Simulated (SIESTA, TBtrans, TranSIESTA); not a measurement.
# Transport through Ca(111) with the stacking steps - - - -, part 3 of 3

Aim: how much does the transmission of Ca(111) with the stacking steps - - - - hang on the level of theory, and what does each level cost? The current runs along the third cell vector; the first and last atoms are layers of the leads.

SIESTA 5.4.2, TranSIESTA 5.4.2 and TBtrans 5.4.2; PBE, numerical atomic orbitals (DZP), PseudoDojo norm-conserving files converted to PSML; other levels are named step by step (the session's first sound run).

So far, transmission at the Fermi level: step 4 (transmission at zero bias, case PBE, DZP) 1.11; step 8 (case energy shift 0.02 Ry) 1.19.

### 9. The junction at zero bias, case basis TZP

This step: PBE, numerical atomic orbitals (TZP), PseudoDojo norm-conserving files converted to PSML; open system by non-equilibrium Green functions (TranSIESTA 5.4.2).

Changed here: basis TZP. A smaller basis is cheaper as a rule and a larger one more complete; the conductance shows what that is worth. The electrode was run again at this level first.

Input file DEV.fdf:

```
SystemLabel DEV
NumberOfAtoms 17
NumberOfSpecies 1
%block ChemicalSpeciesLabel
  1 20 Ca
%endblock ChemicalSpeciesLabel
LatticeConstant 1.0 Ang
%block LatticeVectors
  3.903229 0.000000 0.000000
  1.951615 3.380296 0.000000
  0.000000 0.000000 54.178549
%endblock LatticeVectors
AtomicCoordinatesFormat Ang
%block AtomicCoordinatesAndAtomicSpecies
  0.000000 0.000000 1.593487 1
  1.951615 1.126765 4.780460 1
  3.903229 2.253531 7.967434 1
  0.000000 0.000000 11.154407 1
  1.951615 1.126765 14.341381 1
  3.903229 2.253531 17.528354 1
  1.951615 1.126765 20.715328 1
  0.000000 0.000000 23.902301 1
  3.903229 2.253531 27.089275 1
  1.951615 1.126765 30.276248 1
  3.903229 2.253531 33.463222 1
  0.000000 0.000000 36.650195 1
  1.951615 1.126765 39.837169 1
  3.903229 2.253531 43.024142 1
  0.000000 0.000000 46.211116 1
  1.951615 1.126765 49.398089 1
  3.903229 2.253531 52.585063 1
%endblock AtomicCoordinatesAndAtomicSpecies
XC.Functional GGA
XC.Authors PBE
PAO.BasisSize TZP
PAO.EnergyShift 0.01 Ry
PAO.SplitNorm 0.15
Mesh.Cutoff 300 Ry
ElectronicTemperature 300 K
Spin non-polarized
MaxSCFIterations 200
SCF.MustConverge true
SCF.DM.Tolerance 0.002
SCF.H.Tolerance 0.03 eV
TS.SCF.DM.Tolerance 0.0001
TS.SCF.H.Tolerance 2.205e-04 Ry
SCF.Mixer.Method Pulay
SCF.Mixer.Weight 0.05
SCF.Mixer.History 10
WriteMullikenPop 1
%block kgrid.MonkhorstPack
  8 0 0 0.0
  0 8 0 0.0
  0 0 2 0.0
%endblock kgrid.MonkhorstPack
%block TS.Elecs
  Left
  Right
%endblock TS.Elecs
%block TS.Elec.Left
  HS ELEC.TSHS
  chemical-potential Left
  semi-inf-direction -A3
  electrode-position 1
  bulk true
  Eta 0.0001 eV
  Out-of-core true
  tbt.Out-of-core false
%endblock TS.Elec.Left
%block TS.Elec.Right
  HS ELEC.TSHS
  chemical-potential Right
  semi-inf-direction +A3
  electrode-position end -1
  bulk true
  Eta 0.0001 eV
  Out-of-core true
  tbt.Out-of-core false
%endblock TS.Elec.Right
%block TS.ChemPots
  Left
  Right
%endblock TS.ChemPots
%block TS.ChemPot.Left
  mu V/2
  contour.eq
    begin
      C-Left
      T-Left
    end
%endblock TS.ChemPot.Left
%block TS.Contour.C-Left
  part circle
  from -70.0 eV + V/2 to -10 kT + V/2
  points 40
  method g-legendre
%endblock TS.Contour.C-Left
%block TS.Contour.T-Left
  part tail
  from prev to inf
  points 10
  method g-fermi
%endblock TS.Contour.T-Left
%block TS.ChemPot.Right
  mu -V/2
  contour.eq
    begin
      C-Right
      T-Right
    end
%endblock TS.ChemPot.Right
%block TS.Contour.C-Right
  part circle
  from -70.0 eV - V/2 to -10 kT - V/2
  points 40
  method g-legendre
%endblock TS.Contour.C-Right
%block TS.Contour.T-Right
  part tail
  from prev to inf
  points 10
  method g-fermi
%endblock TS.Contour.T-Right
TS.Elecs.Neglect.Principal true
TS.Contours.Eq.Pole 2.5 eV
%block TS.Contours.nEq
  neq
%endblock TS.Contours.nEq
%block TS.Contour.nEq.neq
  part line
  from -|V|/2 - 5 kT to |V|/2 + 5 kT
  delta 0.02 eV
  method mid-rule
%endblock TS.Contour.nEq.neq
Diag.ParallelOverK true
SaveElectrostaticPotential true
DM.UseSaveDM true
SolutionMethod transiesta
TS.Voltage 0 eV
TS.SCF.dQ.Converge false
TS.Contours.nEq.Eta 0.005 eV
```

Started as:

```sh
$ OMP_NUM_THREADS=1 mpirun -n 4 siesta DEV.fdf > tzp.scf0.out
```

What it wrote:

```text
[...]
initatomlists: Number of atoms, orbitals, and projectors:     17   170   306
siesta: k-grid: Number of k-points = 77
ts: Voltage                                         =    0.0000 Volts
Attempting to read DM, EDM from TSDE file... Failed...
Attempting to read DM from file... Failed...
InitMesh: MESH = 36 x 36 x 576 = 746496
[...]
iscf     Eharris(eV)        E_KS(eV)     FreeEng(eV)     dDmax    Ef(eV) dHmax(eV)
[...]
ts-scf:   10   -20544.018606   -20544.024582   -20544.024582  0.000166 -3.484107  0.003697
[...]
ts-scf:   12   -20544.021454   -20544.023939   -20544.023939  0.000059 -3.484107  0.003023
ts-q:   109.736    29.733     0.267    29.735     0.267  0.247E-02
ts-scf:   13   -20544.022413   -20544.023180   -20544.023180  0.000048 -3.484107  0.001893
[...]
SCF Convergence by DM+H criterion
max |DM_out - DM_in|         :     0.0000483676
max |H_out - H_in|      (eV) :     0.0018930425
     Q(TS) - Q(dev)          :     0.0024699024
SCF cycle converged after 13 iterations
Total charge                  [Q]  :    170.00247
Excess charge                [dQ]  :  2.46990E-03
siesta:         Total =  -17885.973967
siesta:         Fermi =      -3.484107
Job completed
```

Wall time 75 s (4 MPI ranks of Intel Xeon Platinum 8259CL at 2.50GHz (Skylake/Cascade Lake), shared host); peak memory 0.93 GiB.

The open region is not held to a fixed charge; it ends 0.0025 electron over neutrality, which is small.

### 10. T(E) at 0 V, case basis TZP

This step: PBE, numerical atomic orbitals (TZP), PseudoDojo norm-conserving files converted to PSML; open system by non-equilibrium Green functions (TBtrans 5.4.2).

Input file TBT.fdf:

```
TS.Voltage 0 eV
%block TBT.k
  14 0 0 0.0
  0 14 0 0.0
  0 0 1 0.0
%endblock TBT.k
%block TBT.Contour.line
  from -1.02 eV to 1.02 eV
  delta 0.04 eV
  method mid-rule
%endblock TBT.Contour.line
TBT.T.Bulk true
TBT.DOS.Gf true
TBT.T.Eig 0
TBT.Elecs.Eta 0.0001 eV
%include DEV.fdf
```

Started as:

```sh
$ OMP_NUM_THREADS=1 mpirun -n 4 tbtrans TBT.fdf > tzp.tbt0.out
```

What it wrote:

```text
[set-up: chosen lines alone; mixer, timer, moment and ruler lines and repeats of a warning are left out throughout]
                           *  WELCOME TO TBtrans  *
reinit: Reading from file TBT.fdf
reinit: System Label: DEV
tbt: Number of transport k-points = 100
tbt: Electronic temperature (reference)             =  300.0000 K
tbt: No applied bias
tbt:           >> Electrodes <<
tbt: >> Left
tbt:   Chemical shift                               =    0.000000 eV
tbt:   Electronic temperature                       =  300.000000 K
[...]
tbt:   Electronic temperature                       =  300.000000 K
tbt:   Electrode self-energy imaginary Eta          =  0.1000E-03 eV
ts:              >> TBtrans contour <<
 Left principal cell is perfect!
 Right principal cell is perfect!
Region (11): [A]-device
  [ 4 -- 14 ]
  [ 1 -- 3 ]
  [ 4 -- 5 ]
  [ 15 -- 17 ]
  [ 13 -- 14 ]
Region (6): [TRI] device region
tbt: [memory] sum of electrode and sparse: 1.410 MB
tbt: Estimated file size of DEV.TBT.nc: 3.373 MB
[...]
Currents (ensure entire Fermi function window):
Left -> Right, V [V] / I [A]:  0.00000     V /  0.00000     A
Left -> Right, V [V] / P [W]:  0.00000     V /  0.00000     W
```

Wall time 16 s (4 MPI ranks); peak memory 0.19 GiB.

One spin. Transmission against energy, zero at the Fermi level:

```csv
energy (eV),transmission
-1.000,0.991
-0.920,0.980
-0.880,1.01
-0.800,1.08
-0.720,1.04
-0.640,1.07
-0.600,1.10
-0.520,1.07
-0.440,1.07
-0.360,1.08
-0.320,1.06
-0.280,1.11
-0.240,1.02
-0.160,1.09
-0.120,1.09
-0.040,1.13
0.000,1.13
0.040,1.19
0.120,1.12
0.160,1.09
0.240,1
0.320,0.950
0.360,0.937
0.440,0.971
0.520,0.909
0.600,0.925
0.640,0.953
0.720,1.11
0.800,1.14
0.880,1.16
0.920,1.19
1.000,1.16
```

The conductance is 1.13 G0, 1.7 % over that of the case PBE, DZP. Per area that is a resistance of 0.00150 Ω µm², or 0.0896 fΩ m² once the contact resistance of the lead's 1.207 channels (thermal mean) is taken off.

### 11. Self-consistent junction, 0 V

This step: PBE, numerical atomic orbitals (DZ), PseudoDojo norm-conserving files converted to PSML; open system by non-equilibrium Green functions (TranSIESTA 5.4.2).

Changed here: basis DZ. A smaller basis is cheaper as a rule and a larger one more complete; the conductance shows what that is worth. The electrode was run again at this level first.

DEV.fdf: that of step 9 with these lines changed.

```diff
@@ -34,3 +34,3 @@
 XC.Authors PBE
-PAO.BasisSize TZP
+PAO.BasisSize DZ
 PAO.EnergyShift 0.01 Ry
```

Started as:

```sh
$ OMP_NUM_THREADS=1 mpirun -n 4 siesta DEV.fdf > dz.scf0.out
```

What it wrote:

```text
[...]
initatomlists: Number of atoms, orbitals, and projectors:     17   102   306
siesta: k-grid: Number of k-points = 77
ts: Voltage                                         =    0.0000 Volts
Attempting to read DM, EDM from TSDE file... Failed...
Attempting to read DM from file... Failed...
InitMesh: MESH = 36 x 36 x 576 = 746496
[...]
iscf     Eharris(eV)        E_KS(eV)     FreeEng(eV)     dDmax    Ef(eV) dHmax(eV)
[...]
ts-scf:    6   -20584.613831   -20584.615835   -20584.615835  0.001107  2.477301  0.010114
ts-q:   111.145    31.147    -1.141    31.147    -1.142  0.900E-02
ts-scf:    7   -20584.613858   -20584.614857   -20584.614857  0.000778  2.477301  0.001528
mix: Pulay -- inversion failed, > SVD [rank/size] 4 / 6
ts-q:   111.145    31.147    -1.141    31.147    -1.142  0.897E-02
ts-scf:    8   -20584.614376   -20584.614619   -20584.614619  0.000140  2.477301  0.000079
ts-q:   111.145    31.147    -1.141    31.147    -1.142  0.897E-02
ts-scf:    9   -20584.614619   -20584.614619   -20584.614619  0.000002  2.477301  0.000073
[...]
SCF Convergence by DM+H criterion
max |DM_out - DM_in|         :     0.0000021962
max |H_out - H_in|      (eV) :     0.0000732696
     Q(TS) - Q(dev)          :     0.0089710967
SCF cycle converged after 9 iterations
Total charge                  [Q]  :    170.00897
Excess charge                [dQ]  :  8.97110E-03
siesta:         Total =  -17863.730198
siesta:         Fermi =       2.477301
Job completed
```

Wall time 21 s (4 MPI ranks); peak memory 0.8 GiB.

The run finished with changed settings (basis = "DZ"); it serves as a test.

At this level the lead has no channel at the Fermi level, though it is a metal at the first level: this basis is too small to describe it, and what T shows is the broadening's floor.

Side by side:

```csv
quantity,this run,sound run,difference
orbitals,102,153,-51
excess charge of the open region (e),0.00897,9.390e-4,0.00803
```

### 12. Transmission at zero bias

This step: PBE, numerical atomic orbitals (DZ), PseudoDojo norm-conserving files converted to PSML; open system by non-equilibrium Green functions (TBtrans 5.4.2).

TBT.fdf is that of step 10.

Started as:

```sh
$ OMP_NUM_THREADS=1 mpirun -n 4 tbtrans TBT.fdf > dz.tbt0.out
```

What it wrote:

```text
[set-up: chosen lines alone; mixer, timer, moment and ruler lines and repeats of a warning are left out throughout]
                           *  WELCOME TO TBtrans  *
reinit: Reading from file TBT.fdf
reinit: System Label: DEV
tbt: Number of transport k-points = 100
tbt: Electronic temperature (reference)             =  300.0000 K
tbt: No applied bias
tbt:           >> Electrodes <<
tbt: >> Left
tbt:   Chemical shift                               =    0.000000 eV
tbt:   Electronic temperature                       =  300.000000 K
tbt:   Electrode self-energy imaginary Eta          =  0.1000E-03 eV
tbt: >> Right
tbt:   Chemical shift                               =    0.000000 eV
tbt:   Electronic temperature                       =  300.000000 K
tbt:   Electrode self-energy imaginary Eta          =  0.1000E-03 eV
ts:              >> TBtrans contour <<
 Left principal cell is perfect!
 Right principal cell is perfect!
Region (11): [A]-device
  [ 4 -- 14 ]
  [ 1 -- 3 ]
  [ 4 -- 5 ]
  [ 15 -- 17 ]
  [ 13 -- 14 ]
Region (7): [TRI] device region
tbt: [memory] sum of electrode and sparse: 246.375 kB
tbt: Estimated file size of DEV.TBT.nc: 2.049 MB
[...]
Currents (ensure entire Fermi function window):
Left -> Right, V [V] / I [A]:  0.00000     V /  0.00000     A
Left -> Right, V [V] / P [W]:  0.00000     V /  0.00000     W
```

Elapsed: 4.3 s, on 4 MPI ranks; peak memory 0.2 GiB.

The run finished with changed settings (basis = "DZ"); it serves as a test.

At this level the lead has no channel at the Fermi level, though it is a metal at the first level: this basis is too small to describe it, and what T shows is the broadening's floor.

### 13. Levels compared

This step: transmission of one junction over levels of basis, functional and code, with cost (SIESTA post-processed).

The levels are set side by side. They share one geometry, unless a row names other leads, so they differ by the settings that each row names.

Times from shared hosts; unsound rungs are left out. Ladder, by row:

```csv
level,program,"T at E_F, sum over listed spins",conductance (G0),r.m.s. of T(E) from the first row,"core-minutes, all zero-bias steps"
"PBE, DZP",TBtrans,1.109,1.116,0,5.62
energy shift 0.02 Ry,TBtrans,1.189,1.161,0.06309,4.4
basis TZP,TBtrans,1.128,1.135,0.04007,6.46
```

1e-10 stands for smaller values and for energies where a level's lead has no channel. The transmission by energy, zero at the Fermi level:

```csv
energy (eV),"PBE, DZP",energy shift 0.02 Ry,basis TZP
-1.000,0.993,0.955,0.991
-0.960,0.993,0.956,0.992
-0.880,1.01,1.00,1.01
-0.840,1.07,1.03,1.05
-0.800,0.953,0.952,1.08
-0.720,1.04,1.07,1.04
-0.680,1.07,1.07,1.07
-0.640,1.07,1.07,1.07
-0.600,1.13,1.13,1.10
-0.560,1.07,1.07,1.07
-0.520,1.06,1.07,1.07
-0.440,1.05,1.05,1.07
-0.400,1.03,1.10,1.05
-0.360,1.07,1.10,1.08
-0.280,1.04,1.12,1.11
-0.240,1.01,1.02,1.02
-0.200,0.995,1.11,1.01
-0.120,1.05,1.11,1.09
-0.080,1.05,1.12,1.07
-0.040,1.11,1.13,1.13
0.000,1.11,1.19,1.13
0.040,1.17,1.18,1.19
0.080,1.10,1.11,1.12
0.120,1.09,1.10,1.12
0.200,0.973,0.982,1.00
0.240,0.956,0.969,1
0.280,0.936,0.931,0.965
0.360,0.922,0.899,0.937
0.400,0.903,0.895,0.914
0.440,0.929,0.901,0.971
0.520,0.785,0.802,0.909
0.560,0.851,0.836,0.900
0.640,0.907,0.854,0.953
0.680,0.970,0.883,0.969
0.720,1.10,0.934,1.11
0.800,1.11,0.984,1.14
0.840,1.10,1.02,1.14
0.880,1.16,1.06,1.16
0.920,1.17,1.09,1.19
0.960,1.15,1.09,1.17
1.000,1.14,1.10,1.16
```

### 14. The junction at zero bias: xc = "DRSLL"

This step: DRSLL, numerical atomic orbitals (DZP), PseudoDojo norm-conserving files converted to PSML; open system by non-equilibrium Green functions (TranSIESTA 5.4.2).

Changed here: functional DRSLL. The functional moves the levels of the channel against the Fermi level. The pseudopotentials stay those of the first functional, a mismatch that the program tolerates. The electrode was run again at this level first.

DEV.fdf: that of step 11 with these lines changed.

```diff
@@ -32,5 +32,5 @@
 %endblock AtomicCoordinatesAndAtomicSpecies
-XC.Functional GGA
-XC.Authors PBE
-PAO.BasisSize DZ
+XC.Functional VDW
+XC.Authors DRSLL
+PAO.BasisSize DZP
 PAO.EnergyShift 0.01 Ry
```

Started as:

```sh
$ OMP_NUM_THREADS=1 mpirun -n 4 siesta DEV.fdf > dzp.v0.scf0.out
```

What it wrote:

```text
[...]
initatomlists: Number of atoms, orbitals, and projectors:     17   153   306
siesta: k-grid: Number of k-points = 77
ts: Voltage                                         =    0.0000 Volts
Attempting to read DM, EDM from TSDE file... Failed...
Attempting to read DM from file... Failed...
InitMesh: MESH = 36 x 36 x 576 = 746496
[...]
iscf     Eharris(eV)        E_KS(eV)     FreeEng(eV)     dDmax    Ef(eV) dHmax(eV)
[...]
ts-scf:    9   -20628.953724   -20628.958187   -20628.958187  0.000489 -3.343752  0.008410
[...]
ts-scf:   11   -20628.954357   -20628.955240   -20628.955240  0.000108 -3.343752  0.003303
ts-q:   109.789    29.785     0.213    29.787     0.214  0.162E-02
ts-scf:   12   -20628.954574   -20628.954912   -20628.954912  0.000012 -3.343752  0.002316
[...]
SCF Convergence by DM+H criterion
max |DM_out - DM_in|         :     0.0000124001
max |H_out - H_in|      (eV) :     0.0023164647
     Q(TS) - Q(dev)          :     0.0016204850
SCF cycle converged after 12 iterations
Total charge                  [Q]  :    170.00162
Excess charge                [dQ]  :  1.62049E-03
siesta:         Total =  -17963.245411
siesta:         Fermi =      -3.343752
Job completed
```

Wall time 3.3 min (4 MPI ranks); peak memory 1.4 GiB.

The open region is not held to a fixed charge; it ends 0.0016 electron over neutrality, which is small.

### 15. T(E) at 0 V: xc = "DRSLL"

This step: DRSLL, numerical atomic orbitals (DZP), PseudoDojo norm-conserving files converted to PSML; open system by non-equilibrium Green functions (TBtrans 5.4.2).

TBT.fdf is that of step 12.

Started as:

```sh
$ OMP_NUM_THREADS=1 mpirun -n 4 tbtrans TBT.fdf > dzp.v0.tbt0.out
```

What it wrote:

```text
[set-up: chosen lines alone; mixer, timer, moment and ruler lines and repeats of a warning are left out throughout]
                           *  WELCOME TO TBtrans  *
reinit: Reading from file TBT.fdf
reinit: System Label: DEV
tbt: Number of transport k-points = 100
tbt: Electronic temperature (reference)             =  300.0000 K
tbt: No applied bias
tbt:           >> Electrodes <<
tbt: >> Left
tbt:   Chemical shift                               =    0.000000 eV
tbt:   Electronic temperature                       =  300.000000 K
[...]
tbt:   Electronic temperature                       =  300.000000 K
tbt:   Electrode self-energy imaginary Eta          =  0.1000E-03 eV
ts:              >> TBtrans contour <<
 Left principal cell is perfect!
 Right principal cell is perfect!
Region (11): [A]-device
  [ 4 -- 14 ]
  [ 1 -- 3 ]
  [ 4 -- 5 ]
  [ 15 -- 17 ]
  [ 13 -- 14 ]
Region (6): [TRI] device region
tbt: [memory] sum of electrode and sparse: 1.086 MB
tbt: Estimated file size of DEV.TBT.nc: 3.042 MB
[...]
Currents (ensure entire Fermi function window):
Left -> Right, V [V] / I [A]:  0.00000     V /  0.00000     A
Left -> Right, V [V] / P [W]:  0.00000     V /  0.00000     W
```

The job ended after 14 s (4 MPI ranks; peak memory 0.2 GiB).

One spin. The transmission by energy, zero at the Fermi level:

```csv
energy (eV),transmission
-1.000,0.994
-0.920,0.986
-0.840,1.07
-0.800,0.952
-0.720,1.03
-0.640,1.07
-0.600,1.07
-0.520,1.06
-0.440,1.04
-0.360,1.06
-0.320,1.01
-0.240,1.000
-0.160,1.07
-0.040,1.10
0.000,1.10
0.040,1.16
0.160,0.991
0.240,0.923
0.320,0.938
0.440,0.880
0.520,0.800
0.600,0.859
0.720,1.10
0.800,1.12
0.920,1.19
1.000,1.15
```

The conductance is 1.11 G0, within 0.5 % of that of the case PBE, DZP. Per area that is a resistance of 0.00153 Ω µm², or 0.122 fΩ m² once the contact resistance of the lead's 1.206 channels (thermal mean) is taken off.

### 16. Outcome

| Item | Value |
| --- | --- |
| conductance, PBE, DZP | 1.12 G₀ |
| conductance, energy shift 0.02 Ry | 1.16 G₀ |
| conductance, basis TZP | 1.13 G₀ |
| conductance, functional DRSLL, no harm here | 1.11 G₀ |

In words: The conductance is 1.12 G0 by PBE, DZP and spans 1.12 (PBE, DZP) to 1.16 G0 (energy shift 0.02 Ry) over the 3 levels of the ladder counted here; side tests aren't counted. So the choice moves it by 4.0 %; the share of each level's own lead channels that is reflected runs from 5.9 to 7.5 %. In the case PBE, DZP the junction passes 93 % of what the lead's channels allow, close to ballistic. Among rungs that give a conductance the cost spans 4.4 to 6.5 core-minutes on shared hosts, where costs within about 30 % count as alike and the number of cycles enters too; among the ladder's rungs the cheapest within 10 % of the conductance by PBE, DZP is energy shift 0.02 Ry or PBE, DZP, a match at the Fermi level that need not hold over the whole curve. The geometry stands as built, unrelaxed. The transverse mesh and the energy step were not refined, so the conductance is not shown to be converged. TranSIESTA warns that the electrodes have fewer than the 20 k-points along the current that it recommends. Of the session's 19 records, 5 are not shown: repeated electrode runs and relaxations, cycles of the same form as earlier ones, some side tests of settings, or summaries that rest on unsound runs.

[Logs are printed without paths, hosts, clocks, repeated set-up lines and the standing remarks that a program may print on its own settings, such as how far it seeks lower states.]

[Hosts, paths, dates, database ids (printed as entryN), source tags and the programs' standing remarks are cut or masked in the printed files.]

[The hand estimate by Mott's formula is printed only where it lies within 25 % of the full integral.]
